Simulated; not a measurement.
# Simulated STM of SO2 on blue phosphorene, other site, part 2 of 3

Aim: Tersoff-Hamann images and vacuum spectra of SO2 on blue phosphorene, other site.

Plane-wave DFT, PBE-D3(BJ), built-in PAW (the session's first sound run).

So far. Step 2 (Relaxation): The gap is 1.78 eV.

## 3. Images and spectra

This step: plane-wave DFT, PBE-D3(BJ), built-in PAW; Tersoff-Hamann images.

In the Tersoff-Hamann model the current follows the density of the states between the Fermi level and the bias, at the tip's place. That density is a faint tail, so the mesh is dense, empty bands are added and converged tightly, and narrow windows give the spectrum.

File input.yaml:

```yaml
crystal:
  lattice:
    - [9.84, 0.0, 0.0]
    - [-4.92, 8.5216899732, 0.0]
    - [0.0, 0.0, 22.0805359991]
  atoms:
    - { symbol: P, position: [0.22222222, 0.11111111, 0.3849544232] }
    - { symbol: P, position: [0.2212915997, 0.4421236943, 0.3870543649] }
    - { symbol: P, position: [0.2225939586, 0.7729764581, 0.3859410499] }
    - { symbol: P, position: [0.5538880368, 0.1076390847, 0.3859530573] }
    - { symbol: P, position: [0.5541281066, 0.4420739313, 0.3870004061] }
    - { symbol: P, position: [0.5539456264, 0.7744903785, 0.3872819881] }
    - { symbol: P, position: [0.8871393816, 0.1076500671, 0.3859786055] }
    - { symbol: P, position: [0.8876279164, 0.4418414506, 0.3858684984] }
    - { symbol: P, position: [0.883926829, 0.7730066535, 0.3858796043] }
    - { symbol: P, position: [0.1092001974, 0.2184079587, 0.4422706042] }
    - { symbol: P, position: [0.1084090398, 0.5519193345, 0.4430115293] }
    - { symbol: P, position: [0.110038552, 0.8866408935, 0.438738232] }
    - { symbol: P, position: [0.4425888771, 0.2184053383, 0.4422463114] }
    - { symbol: P, position: [0.4429458682, 0.5524644857, 0.4436681826] }
    - { symbol: P, position: [0.4433982957, 0.8868411431, 0.4430834788] }
    - { symbol: P, position: [0.7763976866, 0.2194644692, 0.4419804144] }
    - { symbol: P, position: [0.7768217596, 0.5519222612, 0.4429471169] }
    - { symbol: P, position: [0.7769182519, 0.8867381208, 0.4430317954] }
    - { symbol: S, position: [0.0986028889, -0.1401435048, 0.579304517] }
    - { symbol: O, position: [0.1874988037, -0.2218929809, 0.5839458295] }
    - { symbol: O, position: [-0.0717679902, -0.2323159532, 0.5845910559] }
kpoints:
  mp_grid: { grid: [6, 6, 1] }
hamiltonian:
  xc: pbe
  dispersion: d3bj
scf:
  occupations: { method: fermi_dirac, width: 0.05 }
  convergence: { dr2_threshold: 1.0e-09 }
  n_extra_bands: 31
efield:
  axis: 3
  dipole_correction: true
  ramp_position: 0.97
  ramp_width: 0.06
output:
  band_densities:
    - { e_range: [-1.0, 0] }
    - { e_range: [-1.5, 0] }
    - { e_range: [-2.5, 0] }
    - { e_range: [0, 1.0] }
    - { e_range: [0, 1.5] }
    - { e_range: [0, 2.5] }
    - { e_range: [-3.0, -2.8] }
    - { e_range: [-2.8, -2.6] }
    - { e_range: [-2.6, -2.4] }
    - { e_range: [-2.4, -2.2] }
    - { e_range: [-2.2, -2.0] }
    - { e_range: [-2.0, -1.8] }
    - { e_range: [-1.8, -1.6] }
    - { e_range: [-1.6, -1.4] }
    - { e_range: [-1.4, -1.2] }
    - { e_range: [-1.2, -1.0] }
    - { e_range: [-1.0, -0.8] }
    - { e_range: [-0.8, -0.6] }
    - { e_range: [-0.6, -0.4] }
    - { e_range: [-0.4, -0.2] }
    - { e_range: [-0.2, 0.0] }
    - { e_range: [0.0, 0.2] }
    - { e_range: [0.2, 0.4] }
    - { e_range: [0.4, 0.6] }
    - { e_range: [0.6, 0.8] }
    - { e_range: [0.8, 1.0] }
    - { e_range: [1.0, 1.2] }
    - { e_range: [1.2, 1.4] }
    - { e_range: [1.4, 1.6] }
    - { e_range: [1.6, 1.8] }
    - { e_range: [1.8, 2.0] }
    - { e_range: [2.0, 2.2] }
    - { e_range: [2.2, 2.4] }
    - { e_range: [2.4, 2.6] }
    - { e_range: [2.6, 2.8] }
    - { e_range: [2.8, 3.0] }
  band_residual_tolerance: 0.0001
  dos: { projected: true, e_range: [-5, 4] }
  write_potential: true
  write_density: true
  volumetric_format: npy
```

Started as:

```
> dft run input.yaml --threads 4 --pin off --max-ram 6144MiB --backend cpu --events-out ev --progress --plain --runs-dir out
```

Numbers of over 12 decimals in the logs are rounded to 6 here.

The log of the run:

```text
[...]
Crystal: 21 atoms, lattice volume = 1851.529 Å³
Basis set: ecut = 420 eV, 36301 PW (Γ)
Bands: 85, of which v1, the nominal top of the filled ones, is band 54 counted from 1 (53 counted from 0)
Symmetry: 1 space group operations
[...]
k-points: 20 of 36 (time reversal used)
[...]
SCF iter   1: F=—  HF=-15640.934244 eV  |F-HF|=—  |Δ(HF+E_count)|=         —  Δρ=1.75e-3  dr2=7.16e-2  ethr=1.77e-3  p=-0.241 e·Å  D=-2.35e-2 V/Å  ΔV_dip=0.52 eV  dr2_dipole=2.45e-3  V_vac-E_F(+/−)=5.64/5.12 eV  ⟨swp⟩=8.8  Hψ=10483  notcnv=0  defer=137
[...]
SCF iter  11: F=-15640.920462 eV  HF=-15640.920462 eV  |F-HF|=2.46e-9  |Δ(HF+E_count)|=   1.75e-9  Δρ=2.70e-7  dr2=9.53e-10  ethr=1.00e-12  p=-0.178 e·Å  D=-1.74e-2 V/Å  ΔV_dip=0.38 eV  dr2_dipole=3.77e-12  V_vac-E_F(+/−)=5.55/5.17 eV  ⟨swp⟩=26.6  Hψ=14242  notcnv=0
SCF 1 converged in 11 iterations: F = -15640.920462 eV  dr2 = 9.53e-10
[...]
SCF converged after 11 iterations
Free energy (F): -15640.920462 eV
[...]
Internal energy: -15640.920462 eV  (E = F + TS)
E sigma→0 (E₀):  -15640.920462 eV
Entropy (-TS):   -0.000000 eV (-0.000 meV/atom)
Fermi energy:    -2.826347 eV
Dipole field:    D = -0.017419 V/Å  (p = -0.178231 e·Å, saw-weighted, corrected)
Work function:   Φ+ = 5.5510 eV   Φ− = 5.1664 eV
[...]
--- Band table (eV; the first three rows and the last of 20) ---
  k-point 0: bands = [... 50 lower, -4.0702, -4.0104, -3.9710, -3.9687, -1.9759, -1.9182, -1.9110, -1.8923, ... 27 higher]
  k-point 1: bands = [... 50 lower, -4.0880, -3.9255, -3.9059, -3.8549, -1.9234, -1.7508, -1.6908, -1.6190, ... 27 higher]
  k-point 2: bands = [... 50 lower, -4.0550, -3.8616, -3.8366, -3.7879, -1.8760, -1.5718, -1.3873, -1.1293, ... 27 higher]
  k-point 19: bands = [... 50 lower, -3.9726, -3.9095, -3.8293, -3.7617, -1.8532, -1.5681, -0.9411, -0.9093, ... 27 higher]
--- Band densities, each state counted as filled ---
  window                                       electrons  max residual (eV)  cut levels
  e_range: [-1, 0]                              1.666667             3.4e-6           0
  e_range: [-1.5, 0]                           10.500000             3.5e-6           0
  e_range: [-2.5, 0]                           24.000000             3.5e-6           0
  e_range: [0, 1]                               1.166667             3.2e-5           0
  e_range: [0, 1.5]                             7.277778             3.3e-5           0
  e_range: [0, 2.5]                            19.111111             3.5e-5           0
  e_range: [-3, -2.8]                           2.333333             3.2e-6           0
  e_range: [-2.8, -2.6]                         1.222222             1.1e-6           0
  e_range: [-2.6, -2.4]                         2.611111             2.9e-6           0
  e_range: [-2.4, -2.2]                         3.777778             2.3e-6           0
  e_range: [-2.2, -2]                           2.111111             1.6e-6           0
  e_range: [-2, -1.8]                           2.444444             2.8e-6           0
  e_range: [-1.8, -1.6]                         1.444444             3.2e-6           0
  e_range: [-1.6, -1.4]                         2.111111             2.0e-6           0
  e_range: [-1.4, -1.2]                         3.000000             3.2e-6           0
  e_range: [-1.2, -1]                           5.166667             3.5e-6           0
  e_range: [-1, -0.8]                           1.666667             3.4e-6           0
  e_range: [-0.8, -0.6]                         0.000000                  -           0
  e_range: [-0.6, -0.4]                         0.000000                  -           0
  e_range: [-0.4, -0.2]                         0.000000                  -           0
  e_range: [-0.2, 0]                            0.000000                  -           0
  e_range: [0, 0.2]                             0.000000                  -           0
  e_range: [0.2, 0.4]                           0.000000                  -           0
  e_range: [0.4, 0.6]                           0.000000                  -           0
  e_range: [0.6, 0.8]                           0.000000                  -           0
  e_range: [0.8, 1]                             1.166667             3.2e-5           0
  e_range: [1, 1.2]                             1.333333             3.3e-5           0
  e_range: [1.2, 1.4]                           4.111111             2.8e-5           0
  e_range: [1.4, 1.6]                           1.666667             2.5e-5           0
  e_range: [1.6, 1.8]                           1.000000             2.0e-5           0
  e_range: [1.8, 2]                             3.666667             3.4e-5           0
  e_range: [2, 2.2]                             2.111111             3.2e-5           0
  e_range: [2.2, 2.4]                           2.888889             3.5e-5           0
  e_range: [2.4, 2.6]                           2.833333             3.5e-5           0
  e_range: [2.6, 2.8]                           2.388889             3.4e-5           0
  e_range: [2.8, 3]                             1.888889             3.4e-5           0
```

The job ended after 1.9 min (4 threads of Intel Xeon Platinum 8375C at 2.90GHz (Ice Lake), shared host; peak memory 5.5 GiB; 7.3 min of CPU time).

This step gave:

| Item | Value |
| --- | --- |
| decay constant at -1 V | 1.563 Å⁻¹ |
| decay constant at -1.5 V | 1.536 Å⁻¹ |
| decay constant at -2.5 V | 1.520 Å⁻¹ |
| decay constant at +1 V | 1.318 Å⁻¹ |
| decay constant at +1.5 V | 1.272 Å⁻¹ |
| decay constant at +2.5 V | 1.249 Å⁻¹ |

Tip height over the top atom over a1 and a2. Constant current at the density 9.742e-08 e/Å^3, sample bias +1.5 V.

Ten even steps from '0' (2.52 Å) to '9' (5.87 Å):
```
999999998764000000004678
999999987631111000104678
999999876222221112223678
899988763333322223332678
888887534444322334443578
787763444444323344444367
666434555443333445554446
433445555443233455555433
344555554432234455555443
445555544332234455555544
455555443322334455555544
455544433222334455555444
444444333333334444444444
444444444444444444444444
333445555555544333333333
334556666666554332222222
345667777776654322111122
456777888777654321000123
567888888877654310001234
678889998887654210001345
788999999887653200012456
889999999887642000013567
899999999876530000014577
899999998876400000014678
```
Columns: a1 from 0 to 0.958; rows upwards: a2 from 0 to 0.958.

Tip height over the top atom over a1 and a2. Constant current at the density 1.230e-07 e/Å^3, sample bias +2.5 V.

Ten even steps from '0' (3.30 Å) to '9' (5.85 Å):
```
899999988753100000014578
999999987642100000124678
999999876422110001124678
899988764322211112234678
888877543332211122334577
777765444332211233344567
666544444332112234444456
554444444322112334444445
444444443221122344444444
344444433211123344444443
344443332111123344444433
333333221111122333443333
333332222222222333333333
222222233333222222222222
222233444444332222221111
122344555554432211111111
234556666665443210000001
345667777766543210000012
456778888776543100000023
567888888876542100000134
678899998876542000001245
788999998876531000002356
889999998876420000012467
899999998765310000013567
```
Columns: a1 from 0 to 0.958; rows upwards: a2 from 0 to 0.958.

Tip height over the top atom over a1 and a2. Constant current at the density 2.363e-07 e/Å^3, sample bias -1.5 V.

Values in Å, 12 rows by 16 columns, each cell a mean:
```
3.33 3.61 3.71 3.62 3.26 2.86 2.69 2.62 2.50 2.44 2.43 2.44 2.50 2.57 2.62 2.76
3.19 3.37 3.33 3.16 3.05 3.04 2.86 2.64 2.45 2.41 2.42 2.49 2.70 2.90 3.02 3.01
3.00 2.98 3.09 3.17 3.14 2.97 2.64 2.46 2.40 2.40 2.43 2.56 2.88 3.09 3.19 3.14
2.88 2.95 3.06 3.02 2.80 2.55 2.40 2.40 2.41 2.40 2.40 2.52 2.84 3.03 3.09 3.01
2.52 2.65 2.67 2.55 2.40 2.37 2.41 2.44 2.43 2.40 2.36 2.40 2.60 2.71 2.67 2.51
2.28 2.36 2.37 2.36 2.38 2.42 2.46 2.46 2.44 2.39 2.35 2.36 2.39 2.37 2.25 2.18
2.28 2.32 2.36 2.39 2.43 2.45 2.47 2.46 2.43 2.39 2.36 2.33 2.29 2.24 2.20 2.22
2.37 2.39 2.42 2.45 2.49 2.50 2.50 2.47 2.44 2.41 2.39 2.37 2.35 2.34 2.34 2.35
2.42 2.45 2.55 2.67 2.79 2.80 2.70 2.57 2.46 2.43 2.41 2.42 2.43 2.43 2.42 2.42
2.49 2.69 3.03 3.22 3.30 3.23 2.98 2.68 2.44 2.42 2.43 2.45 2.46 2.45 2.43 2.42
2.80 3.21 3.52 3.62 3.59 3.43 3.02 2.58 2.38 2.41 2.44 2.45 2.45 2.43 2.40 2.42
3.20 3.54 3.75 3.77 3.61 3.31 2.67 2.41 2.43 2.43 2.43 2.44 2.44 2.42 2.37 2.53
```
Columns: a1 from 0 to 0.958; rows upwards: a2 from 0 to 0.958.

Tip height over the top atom over a1 and a2. Constant current at the density 5.085e-10 e/Å^3, sample bias -1.5 V.

Ten even steps from '0' (4.25 Å) to '9' (5.64 Å):
```
789999875433332222223346
788988764433333223333346
678876544443333333334445
666665544443333333444455
555555555443333334445555
444455554433333334455554
444455544333223334455544
334444443332223334445443
333444333322223334444433
223333332222223333333322
122222222233222223322110
011222223333322222211000
011222233333322222110000
112222333333322221110000
122233344443332221111111
222334455544332222111112
223445566554432222222222
234566777665432222222222
345677887765432222222222
456788888765432222222223
567899998765322222222233
678999998754322222222234
689999998653222222222235
789999987533222222222345
```
Columns: a1 from 0 to 0.958; rows upwards: a2 from 0 to 0.958.

Density over a1 and a2. Constant height 5 Å over the top atom, sample bias +1.5 V.

Ten even steps from '_' (0.00 × 1e-7 e/Å³) to '@' (9.61 × 1e-7 e/Å³):
```
==**%%@@@@%%**==::..________________________..::
==**%%@@%%**==::..__________________________..::
==**####**==::..____________________________..::
--==++==--::..______________________________..::
::----::..____________________________________..
........______________________________________..
________________________________________________
________________________________________________
________________________________________________
________________________________________________
________________________________________________
________________________________________________
________________________________________________
________________________________________________
________________________________________________
________________________________________________
____________........____________________________
________..............__________________________
____....::::::::::::....________________________
__....::----==----::....________________________
....::==++++++++==::....________________________
..--==++######++==::..________________________..
::==**##%%%%##**==::..________________________..
--++##@@@@@@##++--..________________________..::
```
Columns: a1 from 0 to 0.958; rows upwards: a2 from 0 to 0.958.

Local density of states 4 A over the top atom against energy, zero at the Fermi level of the run, which the smearing sets inside the gap; values in e/(Å³ eV):

| energy (eV) | mean over the cell | over O (atom 20) | over S (atom 19) |
| --- | --- | --- | --- |
| -2.90 | 5.3e-8 | 1.6e-7 | 1.5e-10 |
| -2.70 | 5.1e-9 | 6.7e-9 | 3.1e-9 |
| -2.30 | 1.8e-7 | 4.3e-7 | 3.6e-7 |
| -2.10 | 5.0e-8 | 1.5e-7 | 1.4e-7 |
| -1.70 | 7.4e-9 | 3.9e-8 | 4.4e-8 |
| -1.50 | 4.0e-9 | 2.1e-8 | 2.5e-8 |
| -1.30 | 8.1e-9 | 3.9e-8 | 4.7e-8 |
| -0.90 | 1.7e-8 | 1.0e-7 | 1.7e-7 |
| -0.70 | 0 | 0 | 0 |
| -0.50 | 0 | 0 | 0 |
| -0.10 | 0 | 0 | 0 |
| 0.10 | 0 | 0 | 0 |
| 0.50 | 0 | 0 | 0 |
| 0.70 | 0 | 0 | 0 |
| 0.90 | 1.4e-7 | 9.1e-7 | 9.3e-7 |
| 1.30 | 3.9e-6 | 2.4e-5 | 2.4e-5 |
| 1.50 | 7.5e-7 | 4.6e-6 | 4.5e-6 |
| 1.70 | 1.2e-7 | 6.7e-7 | 6.1e-7 |
| 2.10 | 2.8e-7 | 1.3e-6 | 1.1e-6 |
| 2.30 | 2.7e-7 | 7.6e-7 | 5.8e-7 |
| 2.70 | 4.5e-7 | 1.5e-6 | 1.2e-6 |
| 2.90 | 4.2e-7 | 1.1e-6 | 6.4e-7 |

States from -2.5 to 0 eV. Table of planar mean of the window's density by height over the top atom:

| height over the top atom (Å) | planar mean of the window's density (e/Å³) |
| --- | --- |
| 1.50 | 3.6e-4 |
| 1.75 | 1.7e-4 |
| 2.00 | 8.4e-5 |
| 2.25 | 4.0e-5 |
| 2.50 | 1.9e-5 |
| 2.75 | 9.0e-6 |
| 3.00 | 4.2e-6 |
| 3.25 | 2.0e-6 |
| 3.50 | 9.2e-7 |
| 3.75 | 4.3e-7 |
| 4.00 | 2.0e-7 |
| 4.25 | 9.4e-8 |
| 4.50 | 4.4e-8 |
| 4.75 | 2.1e-8 |
| 5.00 | 9.7e-9 |
| 5.25 | 4.6e-9 |
| 5.50 | 2.1e-9 |
| 5.75 | 1.0e-9 |
| 6.00 | 4.8e-10 |
| 6.25 | 2.3e-10 |
| 6.50 | 1.1e-10 |
| 6.75 | 5.1e-11 |
| 7.00 | 2.5e-11 |
| 7.25 | 1.3e-11 |

Projected DOS per atom over height of the atomic layer and energy from the Fermi level. Layers: P9 P9 SO2 from below.

Ten even steps from '_' (0.00 states/eV) to '@' (1.25 states/eV), each cell a mean:
```
----__
++++__
====__
====__
++++__
====..
----%%
......
______
______
______
______
@@@@..
====__
====..
====@@
::..@@
======
++++@@
====__
----__
####__
```
Columns: height of the atomic layer (Å) from 8.53 to 12.9 (not evenly spaced); rows upwards: energy from the Fermi level (eV) from -4.97 to 3.92.

Band density in the ca plane at fractional y = 0.768, with atoms of P and O within 0.2 Å of it.

Values in units of 1e-2 Å⁻³, 13 rows by 16 columns, each cell a mean:
```
0.0 0.1 1.3 1.6 1.1 0.2 0.2 0.6 1.9 0.1 0.0 0.0 0.0 0.0 0.0 0.0
0.0 0.2 2.5 4.1 1.6 0.2 0.1 0.3 0.5 0.0 0.0 0.0 0.0 0.0 0.0 0.0
0.0 0.1 1.1 1.8 0.6 0.2 0.1 0.0 0.0 0.0 0.0 0.0 0.0 0.0 0.0 0.0
0.0 0.0 0.2 0.1 0.2 0.3 0.2 0.0 0.0 0.0 0.0 0.0 0.0 0.0 0.0 0.0
0.0 0.0 0.1 0.2 0.2 0.1 0.1 0.0 0.0 0.0 0.0 0.0 0.0 0.0 0.0 0.0
0.0 0.0 0.4 0.7 0.3 0.0 0.0 0.0 0.0 0.0 0.0 0.0 0.0 0.0 0.0 0.0
0.0 0.0 0.2 0.4 0.2 0.1 0.1 0.0 0.0 0.0 0.0 0.0 0.0 0.0 0.0 0.0
0.0 0.0 0.1 0.1 0.1 0.2 0.2 0.0 0.0 0.0 0.0 0.0 0.0 0.0 0.0 0.0
0.0 0.1 0.5 0.7 0.3 0.2 0.2 0.0 0.0 0.0 0.0 0.0 0.0 0.0 0.0 0.0
0.0 0.1 2.2 3.8 1.2 0.2 0.1 0.2 0.2 0.0 0.0 0.0 0.0 0.0 0.0 0.0
0.0 0.1 2.1 3.1 1.6 0.2 0.1 1.1 2.1 0.1 0.0 0.0 0.0 0.0 0.0 0.0
0.0 0.1 0.5 0.4 0.6 0.5 0.4 0.1 0.2 0.0 0.0 0.0 0.0 0.0 0.0 0.0
0.0 0.1 0.3 0.2 0.5 0.8 0.6 0.0 0.1 0.0 0.0 0.0 0.0 0.0 0.0 0.0
```
Columns run along c (16.0 Å, from fractional 0.22 to 0.94 of the cell), rows up along a (9.8 Å). Atoms in or near the plane, at fractional coordinates: P at (0.39, 0.22), P at (0.39, 0.55), P at (0.39, 0.88), O at (0.58, 0.19), O at (0.58, 0.93).

Band density in the ca plane at fractional y = 0.768, with atoms of P and O within 0.2 Å of it.

Ten steps, logarithmic in the rise over the least value, from '0' (0.00 Å⁻³) to '9' (0.21 Å⁻³), each cell a mean:
```
00001346665554333210144641000000000000000000
00012357885565322100368752000000000000000000
00012468994676311110255321000000000000000000
00012468985665322210011000000000000000000000
00001356775554334321000000000000000000000000
00001234543444455432000000000000000000000000
00001123322443466532100000000000000000000000
00001234443444455432100000000000000000000000
00001346775555334321100000000000000000000000
00012357996576322221000000000000000000000000
00012468995676411211000000000000000000000000
00012368996676422221000000000000000000000000
00001346775565334321000000000000000000000000
00001234443444455432100000000000000000000000
00001123322443466532100000000000000000000000
00001234443444455431000000000000000000000000
00001346775554334321000000000000000000000000
00012367985565322210122100000000000000000000
00012468994676311100367421000000000000000000
00012357985665322100378641000000000000000000
00001346765554333210244431000000000000000000
00001234443443455420011110000000000000000000
00001122222443455421000000000000000000000000
00001233433443455420011210000000000000000000
```
Columns run along c (16.0 Å, from fractional 0.22 to 0.94 of the cell), rows up along a (9.8 Å). Atoms in or near the plane, at fractional coordinates: P at (0.39, 0.22), P at (0.39, 0.55), P at (0.39, 0.88), O at (0.58, 0.19), O at (0.58, 0.93).

Band density in the ca plane at fractional y = 0.768, with atoms of P and O within 0.2 Å of it.

Ten steps, logarithmic in the rise over the least value, from '0' (0.00 × 1e-1 Å⁻³) to '9' (6.75 × 1e-1 Å⁻³), each cell a mean:
```
00000134565554332210157631000000000000000000
00001246775555321100269852000000000000000000
00001247873565321000146531000000000000000000
00001246875555321100011110000000000000000000
00000235665554433210000000000000000000000000
00000123444444444321000000000000000000000000
00000012223344454321000000000000000000000000
00000123344444444321000000000000000000000000
00000134665554433210000000000000000000000000
00001246775555322110000000000000000000000000
00001246884465321100000000000000000000000000
00001246775565321110000000000000000000000000
00000135665554433210000000000000000000000000
00000123344444444321000000000000000000000000
00000012223344454321000000000000000000000000
00000123344444444321000000000000000000000000
00000235665554433210000000000000000000000000
00001246775555322100023320000000000000000000
00001247873565321000258742000000000000000000
00001246775555321100269852000000000000000000
00000135665554432210135532000000000000000000
00000123344444444211111221100000000000000000
00000012223334454321111121100000000000000000
00000122333444444311012221000000000000000000
```
Columns run along c (16.0 Å, from fractional 0.22 to 0.94 of the cell), rows up along a (9.8 Å). Atoms in or near the plane, at fractional coordinates: P at (0.39, 0.22), P at (0.39, 0.55), P at (0.39, 0.88), O at (0.58, 0.19), O at (0.58, 0.93).

Over the biases and setpoints the corrugation runs from 1.4 to 3.4 Å.

(Part 2 of 3 ends here.)

[Logs are printed without paths, hosts, clocks, repeated set-up lines and the standing remarks that a program may print on its own settings, such as how far it seeks lower states.]

[Hosts, paths, dates, database ids (printed as entryN), source tags and the programs' standing remarks are cut or masked in the printed files.]
